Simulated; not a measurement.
# The 1T-SnS2 bilayer (AA) between two gates, part 2 of 2

Wanted: Fermi level and gate voltage of the 1T-SnS2 bilayer (AA) as it is charged.

Plane-wave DFT, PBEsol-D3(BJ), built-in PAW.

So far. Step 9 (Gated layer, added electrons -10×10¹³ per cm²): Against the uncharged case this takes -5.35 V.

## Step 11: Relaxing the charged layer, added electrons -10×10¹³ per cm²

This step: plane-wave DFT, PBEsol-D3(BJ), built-in PAW.

The charge changes the bonds and the gates pull on the outer atoms, so the atoms are relaxed, with one height held.

input.yaml

```yaml
crystal:
  lattice:
    - [3.622248657, 0.0, 0.0]
    - [-1.8111243285, 3.1369593558, 0.0]
    - [0.0, 0.0, 45.1359155681]
  atoms:
    - { symbol: S, position: [0.6666666667, 0.3333333333, 0.4054420913] }
    - { symbol: Sn, position: [0.0, 0.0, 0.4381963111] }
    - { symbol: S, position: [0.3333333333, 0.6666666667, 0.4709293043] }
    - { symbol: S, position: [0.6666666667, 0.3333333333, 0.5290706957] }
    - { symbol: Sn, position: [0.0, 0.0, 0.5618036889] }
    - { symbol: S, position: [0.3333333333, 0.6666666667, 0.5945579087] }
  periodic: [true, true, false]
  symmetry: { detect: true }
total_charge: 0.113628
kpoints:
  mp_grid: { grid: [18, 18, 1] }
hamiltonian:
  xc: pbesol
  dispersion: d3bj
scf:
  occupations: { method: fermi_dirac, width: 0.05 }
  convergence: { dr2_threshold: 1.0e-09 }
relax:
  f_tol: 0.003
  max_steps: 50
  constraints: [{ site: 3, fix: z }]
external_charges:
  - { charge: 0, barrier: 10, axis: 3, height: 31.336, sigma: 0.25 }
  - { charge: -0.056814, axis: 3, height: 32.836, sigma: 0.5 }
  - { charge: 0, barrier: 10, axis: 3, height: 13.8, sigma: 0.25 }
  - { charge: -0.056814, axis: 3, height: 12.3, sigma: 0.5 }
output:
  write_potential: true
  write_density: true
  volumetric_format: npy
```

The run is started by

```sh
$ dft run input.yaml --threads 4 --pin off --max-ram 12288MiB --backend cpu --events-out ev --progress --plain --runs-dir out
```

It took 67 s on 4 threads of Arm Neoverse V1, shared host; peak memory 1 GiB.

The steps of the relaxation:

```tsv
step	energy less that of the first step (eV)	largest force component (eV/Å)
1	0.0000	0.1549
2	-0.0016	0.1090
3	-0.0025	0.0024
```

The atoms that moved most (Å):

```tsv
atom	dx	dy	dz	length
S3	0.000	0.000	0.071	0.071
S1	0.000	0.000	0.066	0.066
Sn2	0.000	0.000	0.059	0.059
Sn5	0.000	0.000	0.012	0.012
S6	0.000	0.000	0.005	0.005
```

Final coordinates:

```xyz
6
Lattice="3.6222 0.0000 0.0000 -1.8111 3.1370 0.0000 0.0000 0.0000 45.1359" Properties=species:S:1:pos:R:3
S     1.8111    1.0457   18.3658
Sn    0.0000    0.0000   19.8377
S     0.0000    2.0913   21.3271
S     1.8111    1.0457   23.8801
Sn    0.0000    0.0000   25.3695
S     0.0000    2.0913   26.8414
```

This step gave:

- energy at zero smearing: -15442.0517 eV
- potential beyond the upper barrier and gate, less the barrier, from the Fermi level: 11.13 eV

The relaxation took 3 steps and lowered the energy by 0.0025 eV; the largest force on the free atoms ends at 0.0024 eV/Å.

## Step 12: Relaxing the charged layer, added electrons 10×10¹³ per cm²

input.yaml: that of step 11 with these lines changed.

```diff
@@ -14,3 +14,3 @@
   symmetry: { detect: true }
-total_charge: 0.113628
+total_charge: -0.113628
 kpoints:
@@ -29,5 +29,5 @@
   - { charge: 0, barrier: 10, axis: 3, height: 31.336, sigma: 0.25 }
-  - { charge: -0.056814, axis: 3, height: 32.836, sigma: 0.5 }
+  - { charge: 0.056814, axis: 3, height: 32.836, sigma: 0.5 }
   - { charge: 0, barrier: 10, axis: 3, height: 13.8, sigma: 0.25 }
-  - { charge: -0.056814, axis: 3, height: 12.3, sigma: 0.5 }
+  - { charge: 0.056814, axis: 3, height: 12.3, sigma: 0.5 }
 output:
```

Wall time 78 s (4 threads); peak memory 1 GiB.

Step by step:

```tsv
step	energy less that of the first step (eV)	largest force component (eV/Å)
1	0.0000	0.1587
2	-0.0015	0.1507
3	-0.0037	0.0102
4	-0.0037	0.0014
```

The atoms that moved most (Å):

```tsv
atom	dx	dy	dz	length
S1	0.000	0.000	-0.084	0.084
S3	0.000	0.000	-0.070	0.070
Sn2	0.000	0.000	-0.069	0.069
S6	0.000	0.000	0.013	0.013
```

Final coordinates:

```cif
data_structure
_symmetry_space_group_name_H-M 'P 1'
_symmetry_Int_Tables_number 1
_cell_length_a 3.6222
_cell_length_b 3.6222
_cell_length_c 45.1359
_cell_angle_alpha 90.000
_cell_angle_beta 90.000
_cell_angle_gamma 120.000
_cell_volume 512.87
loop_
_atom_site_label
_atom_site_type_symbol
_atom_site_fract_x
_atom_site_fract_y
_atom_site_fract_z
_atom_site_occupancy
S1 S 0.66667 0.33333 0.40358 1
Sn2 Sn 0.00000 0.00000 0.43667 1
S3 S 0.33333 0.66667 0.46937 1
S4 S 0.66667 0.33333 0.52907 1
Sn5 Sn 0.00000 0.00000 0.56176 1
S6 S 0.33333 0.66667 0.59485 1
```

Numbers from this step:

| Property | Result |
| --- | --- |
| energy at zero smearing | -15443.3890 eV |
| potential beyond the upper barrier and gate, less the barrier, from the Fermi level | 0.6164 eV |

The relaxation took 4 steps and lowered the energy by 0.0037 eV; the largest force on the free atoms ends at 0.0014 eV/Å.

## Step 13: A changed input

A run with a changed input: it repeats the earlier run at 1 × 10¹³ added electrons per cm² with scf.mixing.preconditioner to kerker_dos and kpoints.mp_grid.grid from [48, 48, 1] to [16, 16, 1].

input.yaml, the sections that differ from step 12:

```yaml
total_charge: -0.011362
kpoints:
  mp_grid: { grid: [16, 16, 1] }
scf:
  occupations: { method: fermi_dirac, width: 0.02585 }
  convergence: { dr2_threshold: 1.0e-10 }
  mixing: { preconditioner: kerker_dos }
output:
  forces: true
  eigenvalues: true
  write_potential: true
  write_density: true
  volumetric_format: npy
external_charges:
  - { charge: 0, barrier: 10, axis: 3, height: 31.336, sigma: 0.25 }
  - { charge: 0.005681, axis: 3, height: 32.836, sigma: 0.5 }
  - { charge: 0, barrier: 10, axis: 3, height: 13.8, sigma: 0.25 }
  - { charge: 0.005681, axis: 3, height: 12.3, sigma: 0.5 }
# crystal, hamiltonian: as in step 12
# relax: removed
```

The job ended after 30 s (4 threads; peak memory 1.1 GiB; 2 min of CPU time).

```tsv
quantity	this run	earlier run	difference
potential beyond the upper barrier and gate, less the barrier, from the Fermi level (eV)	4.749	4.742	0.0075
```

Nothing in the table moves by 0.01 in its unit. The run took 17 SCF cycles against 12.

The change did no harm here.

## Step 14: What came out

| Item | Value |
| --- | --- |
| gap with uncharged gates | 1.44 eV |
| gate voltage at 10×10¹³ holes per cm² | -5.35 V |
| gate voltage at 10×10¹³ electrons per cm² | +5.33 V |
| total capacitance near 6.5×10¹³ holes per cm² | 3.44 µF/cm² |

In words: Putting 10×10¹³ holes per cm² on the layer takes -5.35 V on the gates; how far the Fermi level moves against the bands is taken for single layers without spin and with an even electron count alone. Between the first holes and the first electrons the voltage runs over 2.28 V: the drop across the plates for that charge, plus the way of the Fermi level through the region of the 1.44 eV gap. The zero of the voltage lies where the smearing puts the uncharged Fermi level. Plates 6 Å apart on both sides would give 2.95 µF/cm² in vacuum; the computed total runs from 1.4 to 3.46 µF/cm². A value over that of the plates means that the screening charge has its centre outside the outer atoms; a low density of states works the other way. Few carriers sample few k-points, so the slopes at the lowest densities depend on the mesh and on the temperature. The gates are charged sheets behind model barriers, not atoms. Spin-orbit coupling is left out, which matters for the bands of elements this heavy. With this functional, D3(BJ) tends to leave the relaxed cell short of measured lattice constants, by some per cent.

[Logs are printed without paths, hosts, clocks, repeated set-up lines and the standing remarks that a program may print on its own settings, such as how far it seeks lower states.]

[Hosts, paths, dates, database ids (printed as entryN), source tags and the programs' standing remarks are cut or masked in the printed files.]

[Maps of the electrostatic potential energy from the program leave out the sawtooth potential of an applied field or a dipole correction, so their vacuum need not be flat; planar profiles and work functions include it.]
